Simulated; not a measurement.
# Dielectric response of Li2O (111) films

Aim: the electronic and static ε of antifluorite Li2O (111) from films of several thicknesses in a field.

Method: plane-wave DFT, r2SCAN, built-in PAW.

### Step 1. The structure

The cell holds 6 atoms: 4 Li and 2 O. Cell: a = 3.267 Å, b = 3.267 Å, c = 22.001 Å, α = 90.0°, β = 90.0°, γ = 120.0°. It derives from Li2O (antifluorite Li2O). Vacuum lies along c.

As a file:

```cif
data_structure
_symmetry_space_group_name_H-M 'P 1'
_symmetry_Int_Tables_number 1
_cell_length_a 3.2668
_cell_length_b 3.2668
_cell_length_c 22.0010
_cell_angle_alpha 90.000
_cell_angle_beta 90.000
_cell_angle_gamma 120.000
_cell_volume 203.34
loop_
_atom_site_label
_atom_site_type_symbol
_atom_site_fract_x
_atom_site_fract_y
_atom_site_fract_z
_atom_site_occupancy
Li1 Li 0.66667 0.33333 0.40907 1
O2 O 0.33333 0.66667 0.43938 1
Li3 Li 0.00000 0.00000 0.46969 1
Li4 Li 0.33333 0.66667 0.53031 1
O5 O 0.00000 0.00000 0.56062 1
Li6 Li 0.66667 0.33333 0.59093 1
```

### Step 2. Relaxing the slab, 6 atoms, units 2

The structure is relaxed first, because levels and dipoles at a surface follow the positions of the outer atoms.

input.yaml

```yaml
crystal:
  lattice:
    - [3.26683333, 0.0, 0.0]
    - [-1.63341666, 2.82916065, 0.0]
    - [0.0, 0.0, 22.0010373655]
  atoms:
    - { symbol: Li, position: [0.66666667, 0.33333333, 0.4090716201] }
    - { symbol: O, position: [0.33333333, 0.66666667, 0.4393810801] }
    - { symbol: Li, position: [0.0, 0.0, 0.46969054] }
    - { symbol: Li, position: [0.33333333, 0.66666667, 0.53030946] }
    - { symbol: O, position: [0.0, 0.0, 0.5606189199] }
    - { symbol: Li, position: [0.66666667, 0.33333333, 0.5909283799] }
kpoints:
  mp_grid: { grid: [12, 12, 1] }
hamiltonian:
  xc: r2scan
scf:
  occupations: { method: fixed }
  convergence: { dr2_threshold: 1.0e-09 }
efield:
  axis: 3
  dipole_correction: true
  ramp_position: 0.97
  ramp_width: 0.06
relax:
  f_tol: 0.003
  max_steps: 100
output:
  eigenvalues: true
  write_potential: true
  write_density: true
  volumetric_format: npy
```

Run with:

```
$ dft run input.yaml --threads 4 --pin off --max-ram 12288MiB --backend cpu --events-out ev --progress --plain --runs-dir out
```

Numbers of over 12 decimals in the logs are rounded to 6 here.

Log:

```text
Engine: dft, aarch64-unknown-linux-gnu
Pseudopotentials: kind: paw
Pseudopotential: Li, paw, valence charge 3, recommended cutoff 500 eV (meta_gga), Li.paw
Pseudopotential: O, paw, valence charge 6, recommended cutoff 500 eV (meta_gga), O.paw
Functional definition: r2SCAN
  parameter k0 = 0.174
  parameter k1 = 0.065
  parameter a1 = 4.9479
  exchange = r2scan_x(k0 = k0, k1 = k1, a1 = a1)
  correlation = r2scan_c
Crystal: 6 atoms, lattice volume = 203.342 Å³
Basis set: ecut = 500 eV, 5079 PW (Γ), exchange–correlation on 96×96×648 points (64 copies of the dense FFT grid, shifted against one another)
Bands: 18, of which v1, the nominal top of the filled ones, is band 12 counted from 1 (11 counted from 0)
Symmetry: 6 space group operations
k-points: 19 of 144 (time reversal used)
Non-local potential: Li, projectors of the file, l = 0: 3, l = 1: 2, l = 2: 1
Non-local potential: O, projectors of the file, l = 0: 2, l = 1: 2, l = 2: 1
PAW form: soft (Blöchl's): semilocal exchange-correlation on the pseudo side does not see the compensation charge
PAW frozen core: O, regenerated for the run's functional (the file was generated under x = pbe(κ = 0.804, μ = 0.219515), c = pbe(β = 0.066725))
PAW one-centre angular grid: Li, 302 points (default); XC on 327 of its mesh's 2665 points in the sphere
PAW one-centre angular grid: O, 302 points (default); XC on 160 Gauss nodes
Initial density: superposition of atomic densities (neutral atoms: chi_scale 0, normalization atom), corrected by the library's trained network
Initial wavefunctions: pseudopotential atomic-orbital guess
Functional: x = r2scan, c = r2scan; τ floored in thin density (d = 2e-4 eV/Å³)
SCF iter   1: F=—  HF=-1963.430737 eV  |F-HF|=—  |Δ(HF+E_count)|=         —  Δρ=4.38e-3  dr2=5.15e-2  dr2_τ=1.14e-1  ethr=1.77e-3  p=0.000 e·Å  D=9.28e-14 V/Å  ΔV_dip=-0.00 eV  dr2_dipole=2.44e-11  V_vac-E_F(+/−)=4.37/4.37 eV  ⟨swp⟩=4.3  Hψ=1473  notcnv=0  defer=71
efield: sawtooth ramp at fractional position 0.9700 (set: `efield.ramp_position`, or a place that a band, a saddle search or an elastic batch's reference lends), width 0.0600; the density the first Hamiltonian is built on has a dipole p = 0.000 e·Å; the dipole correction subtracts the counter field D = 9.28e-14 V/Å, which shifts the + side's vacuum level by -0.00 eV against the − side's; the planar-averaged density in the ramp window peaks in size at 9.6e-6 e/Å³
preconditioner: auto → none  [insulator: Δε(μ)=3.306 eV  Ē_g=11.690 eV  n_scr=12 (ndim 8)  ℏωp=10.4 eV  f_vac=0.696  ε∞_Penn≈1.8]
SCF iter   2: F=—  HF=-1963.592809 eV  |F-HF|=—  |Δ(HF+E_count)|=   1.62e-1  Δρ=3.97e-3  dr2=1.70e-2  dr2_τ=3.95e-3  ethr=2.14e-4  p=0.000 e·Å  D=3.29e-6 V/Å  ΔV_dip=-0.00 eV  dr2_dipole=9.17e-11  V_vac-E_F(+/−)=3.84/3.84 eV  ⟨swp⟩=3.5  Hψ=777  notcnv=0  defer=74  κ⁻¹=1.0e0(r=1)
SCF iter   3: F=—  HF=-1963.590355 eV  |F-HF|=—  |Δ(HF+E_count)|=   2.45e-3  Δρ=1.02e-3  dr2=2.44e-3  dr2_τ=1.84e-4  ethr=7.09e-5  p=-0.000 e·Å  D=-1.57e-6 V/Å  ΔV_dip=0.00 eV  dr2_dipole=5.69e-12  V_vac-E_F(+/−)=3.99/3.99 eV  ⟨swp⟩=2.2  Hψ=507  notcnv=0  defer=76  κ⁻¹=2.6e-2(r=2)
SCF iter   4: F=—  HF=-1963.590353 eV  |F-HF|=—  |Δ(HF+E_count)|=   2.37e-6  Δρ=5.85e-4  dr2=2.60e-4  dr2_τ=3.81e-5  ethr=1.02e-5  p=-0.000 e·Å  D=-4.91e-7 V/Å  ΔV_dip=0.00 eV  dr2_dipole=6.26e-13  V_vac-E_F(+/−)=3.90/3.90 eV  ⟨swp⟩=3.0  Hψ=505  notcnv=0  defer=75  κ⁻¹=2.1e-3(r=3)
SCF iter   5: F=—  HF=-1963.590537 eV  |F-HF|=—  |Δ(HF+E_count)|=   1.84e-4  Δρ=3.60e-5  dr2=2.08e-6  dr2_τ=2.40e-7  ethr=1.08e-6  p=0.000 e·Å  D=6.21e-7 V/Å  ΔV_dip=-0.00 eV  dr2_dipole=1.37e-12  V_vac-E_F(+/−)=3.87/3.87 eV  ⟨swp⟩=2.2  Hψ=472  notcnv=0  defer=75  κ⁻¹=3.1e-5(r=4)
SCF iter   6: F=—  HF=-1963.590591 eV  |F-HF|=—  |Δ(HF+E_count)|=   5.38e-5  Δρ=1.82e-5  dr2=3.88e-7  dr2_τ=3.70e-8  ethr=8.65e-9  p=-0.000 e·Å  D=-1.68e-7 V/Å  ΔV_dip=0.00 eV  dr2_dipole=6.88e-14  V_vac-E_F(+/−)=3.87/3.87 eV  ⟨swp⟩=2.3  Hψ=504  notcnv=0  defer=75  κ⁻¹=2.8e-6(r=5)
SCF iter   7: F=—  HF=-1963.590592 eV  |F-HF|=—  |Δ(HF+E_count)|=   1.21e-6  Δρ=3.02e-6  dr2=9.40e-9  dr2_τ=9.84e-10  ethr=1.62e-9  p=0.000 e·Å  D=2.66e-9 V/Å  ΔV_dip=-0.00 eV  dr2_dipole=1.43e-15  V_vac-E_F(+/−)=3.87/3.87 eV  ⟨swp⟩=2.4  Hψ=489  notcnv=0  defer=75  κ⁻¹=2.3e-7(r=6)
SCF iter   8: F=-1963.590592 eV  HF=-1963.590592 eV  |F-HF|=1.17e-9  |Δ(HF+E_count)|=   3.93e-8  Δρ=5.71e-7  dr2=3.46e-10  dr2_τ=3.86e-11  ethr=4.17e-12  p=-0.000 e·Å  D=-2.29e-8 V/Å  ΔV_dip=0.00 eV  dr2_dipole=3.83e-15  V_vac-E_F(+/−)=3.87/3.87 eV  ⟨swp⟩=15.4  Hψ=2559  notcnv=0
SCF 1 converged in 8 iterations: F = -1963.590592 eV  dr2 = 3.46e-10
  greatest PAW one-centre occupation: 0.999 electrons in one spin orbital (limit 2), on the Li atom at site 2 (counted from 0), in its partial waves of l = 0
relax step   1: F+E_penalty+E_count = -1963.59059231 eV  Δ(F+E_penalty+E_count) = +0.000e0 eV  max|allowed force component| = 2.659e-1 eV/Å  Δτ_max = 0.0000 Å  (8 SCF iters, accepted)
Initial density: handed on by an earlier stage of this run
Initial wavefunctions: those handed on with the density
iter 1 solved again at ethr=5.70e-6 eV; its pass at ethr=3.10e-3 eV (dr2=1.37e-3 eV) is discarded
SCF iter   1: F=—  HF=-1963.594436 eV  |F-HF|=—  |Δ(HF+E_count)|=         —  Δρ=7.61e-4  dr2=1.29e-3  dr2_τ=1.74e-3  ethr=5.70e-6  p=-0.000 e·Å  D=-2.29e-8 V/Å  ΔV_dip=0.00 eV  dr2_dipole=1.26e-13  V_vac-E_F(+/−)=3.96/3.96 eV  ⟨swp⟩=2.3  Hψ=1466  notcnv=0  defer=71
efield: sawtooth ramp at fractional position 0.9700 (set: `efield.ramp_position`, or a place that a band, a saddle search or an elastic batch's reference lends), width 0.0600; the density the first Hamiltonian is built on has a dipole p = -0.000 e·Å; the dipole correction subtracts the counter field D = -2.29e-8 V/Å, which shifts the + side's vacuum level by +0.00 eV against the − side's; the planar-averaged density in the ramp window peaks in size at 8.2e-7 e/Å³
preconditioner: auto → none  [insulator: Δε(μ)=3.514 eV  Ē_g=11.707 eV  n_scr=12 (ndim 8)  ℏωp=10.4 eV  f_vac=0.701  ε∞_Penn≈1.8]
SCF iter   2: F=—  HF=-1963.603196 eV  |F-HF|=—  |Δ(HF+E_count)|=   8.76e-3  Δρ=3.89e-4  dr2=3.41e-4  dr2_τ=3.45e-5  ethr=5.36e-6  p=0.000 e·Å  D=2.14e-7 V/Å  ΔV_dip=-0.00 eV  dr2_dipole=9.37e-14  V_vac-E_F(+/−)=3.98/3.98 eV  ⟨swp⟩=3.6  Hψ=638  notcnv=0  defer=75  κ⁻¹=1.0e0(r=1)
[...]
relax step   5: F+E_penalty+E_count = -1963.60619305 eV  Δ(F+E_penalty+E_count) = -1.173e-5 eV  max|allowed force component| = 5.197e-3 eV/Å  Δτ_max = 0.0013 Å  (5 SCF iters, accepted)
SCF iter   1: F=—  HF=-1963.606197 eV  |F-HF|=—  |Δ(HF+E_count)|=         —  Δρ=2.21e-5  dr2=4.31e-6  dr2_τ=1.39e-5  ethr=1.10e-8  p=0.000 e·Å  D=1.06e-7 V/Å  ΔV_dip=-0.00 eV  dr2_dipole=2.62e-17  V_vac-E_F(+/−)=4.19/4.19 eV  ⟨swp⟩=2.0  Hψ=829  notcnv=0  defer=15
efield: sawtooth ramp at fractional position 0.9700 (set: `efield.ramp_position`, or a place that a band, a saddle search or an elastic batch's reference lends), width 0.0600; the density the first Hamiltonian is built on has a dipole p = 0.000 e·Å; the dipole correction subtracts the counter field D = 1.06e-7 V/Å, which shifts the + side's vacuum level by -0.00 eV against the − side's; the planar-averaged density in the ramp window peaks in size at 1.7e-6 e/Å³
preconditioner: auto → none  [insulator: Δε(μ)=3.439 eV  Ē_g=11.726 eV  n_scr=12 (ndim 8)  ℏωp=10.4 eV  f_vac=0.701  ε∞_Penn≈1.8]
SCF iter   2: F=—  HF=-1963.606196 eV  |F-HF|=—  |Δ(HF+E_count)|=   1.71e-6  Δρ=7.74e-6  dr2=2.75e-7  dr2_τ=2.72e-8  ethr=1.10e-8  p=0.000 e·Å  D=1.03e-7 V/Å  ΔV_dip=-0.00 eV  dr2_dipole=2.26e-15  V_vac-E_F(+/−)=4.19/4.19 eV  ⟨swp⟩=2.0  Hψ=608  notcnv=0  defer=14  κ⁻¹=1.0e0(r=1)
SCF iter   3: F=—  HF=-1963.606196 eV  |F-HF|=—  |Δ(HF+E_count)|=   5.50e-8  Δρ=4.87e-6  dr2=3.82e-8  dr2_τ=5.91e-9  ethr=1.15e-9  p=0.000 e·Å  D=7.44e-8 V/Å  ΔV_dip=-0.00 eV  dr2_dipole=7.14e-14  V_vac-E_F(+/−)=4.19/4.19 eV  ⟨swp⟩=2.0  Hψ=429  notcnv=0  defer=14  κ⁻¹=1.4e-2(r=2)
SCF iter   4: F=—  HF=-1963.606196 eV  |F-HF|=—  |Δ(HF+E_count)|=   4.24e-9  Δρ=1.61e-6  dr2=4.30e-9  dr2_τ=4.54e-10  ethr=1.59e-10  p=-0.000 e·Å  D=-5.97e-8 V/Å  ΔV_dip=0.00 eV  dr2_dipole=1.55e-15  V_vac-E_F(+/−)=4.19/4.19 eV  ⟨swp⟩=2.1  Hψ=448  notcnv=0  defer=14  κ⁻¹=6.4e-4(r=3)
SCF iter   5: F=-1963.606196 eV  HF=-1963.606196 eV  |F-HF|=3.89e-10  |Δ(HF+E_count)|=   1.51e-9  Δρ=6.00e-7  dr2=4.03e-10  dr2_τ=7.62e-11  ethr=4.17e-12  p=-0.000 e·Å  D=-4.34e-8 V/Å  ΔV_dip=0.00 eV  dr2_dipole=1.17e-15  V_vac-E_F(+/−)=4.19/4.19 eV  ⟨swp⟩=9.7  Hψ=1954  notcnv=0
SCF 6 converged in 5 iterations: F = -1963.606196 eV  dr2 = 4.03e-10
relax step   6: F+E_penalty+E_count = -1963.60619567 eV  Δ(F+E_penalty+E_count) = -2.626e-6 eV  max|allowed force component| = 8.232e-5 eV/Å  Δτ_max = 0.0004 Å  (5 SCF iters, accepted)
iter 1 solved again at ethr=1.65e-12 eV; its pass at ethr=3.10e-3 eV (dr2=3.96e-10 eV) is discarded
SCF iter   1: F=—  HF=-1963.606196 eV  |F-HF|=—  |Δ(HF+E_count)|=         —  Δρ=6.00e-7  dr2=4.03e-10  dr2_τ=7.62e-11  ethr=1.65e-12  p=-0.000 e·Å  D=-4.34e-8 V/Å  ΔV_dip=0.00 eV  dr2_dipole=1.14e-15  V_vac-E_F(+/−)=4.19/4.19 eV  ⟨swp⟩=1.5  Hψ=1666  notcnv=0
efield: sawtooth ramp at fractional position 0.9700 (kept from the solve that this one continues, or follows in the run), width 0.0600; the density the first Hamiltonian is built on has a dipole p = -0.000 e·Å; the dipole correction subtracts the counter field D = -4.34e-8 V/Å, which shifts the + side's vacuum level by +0.00 eV against the − side's; the planar-averaged density in the ramp window peaks in size at 1.7e-6 e/Å³
preconditioner: auto → none  [insulator: Δε(μ)=3.437 eV  Ē_g=11.724 eV  n_scr=12 (ndim 8)  ℏωp=10.4 eV  f_vac=0.701  ε∞_Penn≈1.8]
iter 2 met the thresholds in force, and the SCF goes on: an eigenvalue changes by 2.16 meV, over its tolerance of 1.01 meV (output.eigenvalues, Limitations)
SCF iter   2: F=-1963.606196 eV  HF=-1963.606196 eV  |F-HF|=1.51e-10  |Δ(HF+E_count)|=  2.88e-10  Δρ=3.13e-7  dr2=9.66e-11  dr2_τ=1.40e-11  ethr=1.65e-12  p=-0.000 e·Å  D=-2.09e-8 V/Å  ΔV_dip=0.00 eV  dr2_dipole=1.08e-16  V_vac-E_F(+/−)=4.19/4.19 eV  ⟨swp⟩=7.6  Hψ=1777  notcnv=0  κ⁻¹=1.0e0(r=1)
SCF iter   3: F=-1963.606196 eV  HF=-1963.606196 eV  |F-HF|=2.27e-12  |Δ(HF+E_count)|=  1.55e-10  Δρ=1.42e-7  dr2=2.10e-11  dr2_τ=4.40e-12  ethr=1.00e-12  p=-0.000 e·Å  D=-2.97e-8 V/Å  ΔV_dip=0.00 eV  dr2_dipole=9.62e-17  V_vac-E_F(+/−)=4.19/4.19 eV  ⟨swp⟩=6.2  Hψ=1729  notcnv=0
SCF 7 converged in 3 iterations: F = -1963.606196 eV  dr2 = 2.10e-11
WARN: The output density's exchange-correlation potential varies sharply where the density is thin. Do not read a vacuum level from v_tot or v_xc, or from such a field of the output density. On a cell that repeats whose density bears no net charge and no dipole along the vacuum's axis use v_es (v_loc + v_h of the components); under efield.dipole_correction with no amplitude use v_es + v_field, which holds any externa [...]
SCF converged after 3 iterations
Stability not checked: this state was not tested for a lower state beside it, because the mixer in use, unlike msr1, does not test its closes by its own steps (another_mixer; see scf.mixing.algorithm and scf.lower_state_search)
an eigenvalue changed by more than its tolerance at an iteration that met the thresholds in force, so the SCF went on 1 time: the last check found none over its tolerance
Free energy (F): -1963.606196 eV
Harris-Foulkes:  -1963.606196 eV  (|F-HF|=2.27e-12)
Internal energy: -1963.606196 eV  (E = F + TS)
E sigma→0 (E₀):  -1963.606196 eV
Fermi energy:    -2.561474 eV
Dipole field:    D = -0.000000 V/Å  (p = -0.000000 e·Å, saw-weighted, corrected)
Work function:   Φ+ = 4.1899 eV   Φ− = 4.1899 eV
Levels:          The Fermi level and band energies are counted from a zero that moves with the ramp; work functions are not
--- Per-component energies (eV) ---
  E_band       = -492.026477
  E_kinetic    = 444.876647
  E_local      = -13602.547900  (includes V_loc(G=0)·N_el)
  E_nonlocal   = -37.870271
  E_hartree    = 6549.794808
  E_xc         = -192.051570
  E_vxc        = -277.197207  (∫ρ·V_xc dr)
  E_paw        = -407.095261  (= ΣΔE_a)
  E_vpaw       = -137.347425  (= ΣTr[D̂ρ^β])
  E_aug_tail   = 0.001750  (compensation charges beyond the density's cutoff)
  E_vtau       = 18.468434  (kinetic-family band-sum trace: ∫τ·v_τ [+ j·A + Jᵃ·Aᵃ] dr)
  E_efield     = 0.000000  (sawtooth field / dipole correction)
  E_vefield    = 0.000000  (∫n·V_field dr)
  E_ewald      = 5281.349483
  E_core_change = -0.063882  (= ΣΔE_core)
  E_smearing   = -0.000000  (= −TS)
  E_closure    = -0.000000  (closes the sum)
  Σ components = -1963.606196   (vs F -1963.606196, Δ=0.00e0)
--- Forces (eV/Å), atoms counted from 1 ---
  atom   1  Li     0.00000000     0.00000000     0.00001913
  atom   2  O      0.00000000     0.00000000    -0.00003317
  atom   3  Li    -0.00000000    -0.00000000     0.00008377
  atom   4  Li     0.00000000     0.00000000    -0.00008302
  atom   5  O     -0.00000000    -0.00000000     0.00003245
  atom   6  Li    -0.00000000    -0.00000000    -0.00001916
  max |Σ_I F_I| component: 6.93e-9 eV/Å
--- Band table (eV; the first three rows and the last of 19) ---
  k-point 0: bands = [... 8 lower, -2.7977, -2.7977, -2.5615, -2.5615, 0.8757, 1.0952, 1.8633, 2.5452, ... 2 higher]
  k-point 1: bands = [... 8 lower, -2.8951, -2.8662, -2.7076, -2.5979, 1.0096, 1.2045, 1.9948, 2.6664, ... 2 higher]
  k-point 2: bands = [... 8 lower, -3.0665, -3.0396, -2.9928, -2.7026, 1.3987, 1.5326, 2.3869, 3.0294, ... 2 higher]
  k-point 18: bands = [... 8 lower, -4.1922, -3.6647, -3.2154, -3.2154, 5.3705, 6.0460, 6.0460, 6.5445, ... 2 higher]
--- Relaxed structure (6 steps of the walk, 6 accepted, 0 SCFs on fresh bases) ---
  F+E_penalty+E_count = -1963.60619567 eV   max|allowed force component| = 8.232e-5 eV/Å
  atoms:
    - { symbol: Li, position: [0.666667, 0.333333, 0.412072] }
    - { symbol: O, position: [0.333333, 0.666667, 0.439973] }
    - { symbol: Li, position: [0, 0, 0.470020] }
    - { symbol: Li, position: [0.333333, 0.666667, 0.529980] }
    - { symbol: O, position: [1.7029316102750505e-19, 0, 0.560027] }
    - { symbol: Li, position: [0.666667, 0.333333, 0.587928] }
```

Elapsed: 31 s, on 4 threads of Arm Neoverse V1, shared host; peak memory 0.78 GiB; 2 min of CPU time.

Relaxation path:

| step | energy less that of the first step (eV) | largest force component (eV/Å) |
| --- | --- | --- |
| 1 | 0.0000 | 0.2659 |
| 2 | -0.0130 | 0.0914 |
| 3 | -0.0155 | 0.0140 |
| 4 | -0.0156 | 0.0096 |
| 5 | -0.0156 | 0.0052 |
| 6 | -0.0156 | 0.0001 |

The run keeps the 6 symmetry operations that it works with, so distortions that break them were not tested.

The atoms that moved most (Å):

| atom | dx | dy | dz | length |
| --- | --- | --- | --- | --- |
| Li1 | 0.000 | 0.000 | 0.066 | 0.066 |
| Li6 | 0.000 | 0.000 | -0.066 | 0.066 |
| O2 | 0.000 | 0.000 | 0.013 | 0.013 |
| O5 | 0.000 | 0.000 | -0.013 | 0.013 |
| Li4 | 0.000 | 0.000 | -0.007 | 0.007 |
| Li3 | 0.000 | 0.000 | 0.007 | 0.007 |

Final coordinates:

```xyz
6
Lattice="3.2668 0.0000 0.0000 -1.6334 2.8292 0.0000 0.0000 0.0000 22.0010" Properties=species:S:1:pos:R:3
Li    1.6334    0.9431    9.0660
O     0.0000    1.8861    9.6799
Li    0.0000    0.0000   10.3409
Li    0.0000    1.8861   11.6601
O     0.0000    0.0000   12.3212
Li    1.6334    0.9431   12.9350
```

Numbers from this step:

- gap on the k-mesh: 3.437 eV
- dipole along the normal: -1.87e-8 e·Å
- ionisation energy, upper face: 4.190 eV
- electron affinity, upper face: 0.7526 eV

Running mean over 2.667 Å of the planar mean; the ramp of the sawtooth is left out. Electron's electrostatic potential energy less the highest filled level against z:

| z (Å) | electron's electrostatic potential energy less the highest filled level (eV) |
| --- | --- |
| 3.0 | 4.19 |
| 3.5 | 4.19 |
| 4.0 | 4.19 |
| 4.5 | 4.19 |
| 5.0 | 4.19 |
| 5.5 | 4.19 |
| 6.0 | 4.18 |
| 6.5 | 4.15 |
| 7.0 | 4.06 |
| 7.5 | 3.65 |
| 8.0 | 2.59 |
| 8.5 | 1.04 |
| 9.0 | -0.258 |
| 9.5 | -0.954 |
| 10.0 | -1.23 |
| 10.5 | -1.34 |
| 11.0 | -1.33 |
| 11.5 | -1.34 |
| 12.0 | -1.23 |
| 12.5 | -0.955 |
| 13.0 | -0.260 |
| 13.5 | 1.04 |
| 14.0 | 2.59 |
| 14.5 | 3.65 |
| 15.0 | 4.06 |
| 15.5 | 4.15 |
| 16.0 | 4.18 |
| 16.5 | 4.19 |
| 17.0 | 4.19 |
| 17.5 | 4.19 |
| 18.0 | 4.19 |
| 18.5 | 4.19 |
| 19.0 | 4.19 |

The relaxation took 6 steps and lowered the energy by 0.016 eV; the largest force on the free atoms ends at 8.2e-5 eV/Å.

The gap is 3.44 eV, with the valence edge 4.19 eV and the conduction edge 0.75 eV under the upper vacuum level.

### Step 3. Atoms held, 6 atoms, units 2, field 0.05 V/Å

A sawtooth potential applies the field, turning back in the middle of the vacuum. With the dipole correction the typed value is the field outside the slab. The induced dipole is small, so the SCF threshold is tight.

input.yaml

```yaml
crystal:
  lattice:
    - [3.2668333279, -2.9e-09, 0.0]
    - [-1.6334166614, 2.8291606533, 0.0]
    - [0.0, 0.0, 22.0010373655]
  atoms:
    - { symbol: Li, position: [0.6666666667, 0.3333333333, 0.4120724282] }
    - { symbol: O, position: [0.3333333333, 0.6666666667, 0.4399728104] }
    - { symbol: Li, position: [0.0, 0.0, 0.4700201971] }
    - { symbol: Li, position: [0.3333333333, 0.6666666667, 0.5299798002] }
    - { symbol: O, position: [0.0, 0.0, 0.5600271911] }
    - { symbol: Li, position: [0.6666666667, 0.3333333333, 0.587927573] }
kpoints:
  mp_grid: { grid: [12, 12, 1] }
hamiltonian:
  xc: r2scan
scf:
  occupations: { method: fixed }
  convergence: { dr2_threshold: 1.0e-10 }
efield:
  axis: 3
  dipole_correction: true
  ramp_position: 0.97
  ramp_width: 0.06
  amplitude: 0.05
output:
  write_potential: true
  write_density: true
  volumetric_format: npy
```

Log:

```text
[...]
Crystal: 6 atoms, lattice volume = 203.342 Å³
Basis set: ecut = 500 eV, 5079 PW (Γ), exchange–correlation on 96×96×648 points (64 copies of the dense FFT grid, shifted against one another)
Bands: 18, of which v1, the nominal top of the filled ones, is band 12 counted from 1 (11 counted from 0)
Symmetry: 6 space group operations
k-points: 19 of 144 (time reversal used)
[...]
SCF iter   1: F=—  HF=-1963.441729 eV  |F-HF|=—  |Δ(HF+E_count)|=         —  Δρ=4.15e-3  dr2=4.31e-2  dr2_τ=1.16e-1  ethr=1.77e-3  p=-0.000 e·Å  D=-1.98e-8 V/Å  ΔV_dip=0.00 eV  dr2_dipole=3.58e-4  V_vac-E_F(+/−)=5.01/4.01 eV  ⟨swp⟩=4.3  Hψ=1479  notcnv=0  defer=70
[...]
SCF iter  11: F=-1963.606486 eV  HF=-1963.606486 eV  |F-HF|=3.87e-12  |Δ(HF+E_count)|=  3.42e-10  Δρ=2.77e-8  dr2=8.20e-13  dr2_τ=3.92e-14  ethr=1.00e-12  p=0.012 e·Å  D=1.03e-2 V/Å  ΔV_dip=-0.23 eV  dr2_dipole=1.18e-15  V_vac-E_F(+/−)=4.56/3.78 eV  ⟨swp⟩=3.2  Hψ=1160  notcnv=0
SCF 1 converged in 11 iterations: F = -1963.606486 eV  dr2 = 8.20e-13
[...]
SCF converged after 11 iterations
[...]
Free energy (F): -1963.606486 eV
[...]
Internal energy: -1963.606486 eV  (E = F + TS)
E sigma→0 (E₀):  -1963.606486 eV
Fermi energy:    -2.559857 eV
Dipole field:    D = 0.010325 V/Å  (p = 0.011603 e·Å, saw-weighted, corrected)
Work function:   not extracted (applied field tilts the vacuum); planar V_es + V_field profile in the machine report
[...]
--- Band table (eV; the first three rows and the last of 19) ---
  k-point 0: bands = [... 8 lower, -2.8000, -2.8000, -2.5599, -2.5599, 0.8226, 1.1413, 1.7896, 2.6038, ... 2 higher]
  k-point 1: bands = [... 8 lower, -2.8974, -2.8683, -2.7057, -2.5965, 0.9523, 1.2550, 1.9200, 2.7255, ... 2 higher]
  k-point 2: bands = [... 8 lower, -3.0672, -3.0413, -2.9915, -2.7016, 1.3294, 1.5958, 2.3091, 3.0903, ... 2 higher]
  k-point 18: bands = [... 8 lower, -4.1718, -3.6647, -3.2363, -3.1951, 5.3688, 5.9847, 6.1046, 6.5277, ... 2 higher]
```

The job ended after 7.1 s (4 threads; peak memory 0.74 GiB).

The column dr2 measures how far the density is from self-consistency, as an energy; F and HF (Harris–Foulkes) agree once it is small.

This step gave:

```yaml
gap_on_the_k_mesh: 3.382 eV
dipole_along_the_normal: 0.01160 e·Å
```

The dipole is 0.0116 e·Å, and the gap on the mesh 3.382 eV.

(Continued in part 2 of 4.)

[Logs are printed without paths, hosts, clocks, repeated set-up lines and the standing remarks that a program may print on its own settings, such as how far it seeks lower states.]

[Hosts, paths, dates, database ids (printed as entryN), source tags and the programs' standing remarks are cut or masked in the printed files.]

[Maps of the electrostatic potential energy from the program leave out the sawtooth potential of an applied field or a dipole correction, so their vacuum need not be flat; planar profiles and work functions include it.]
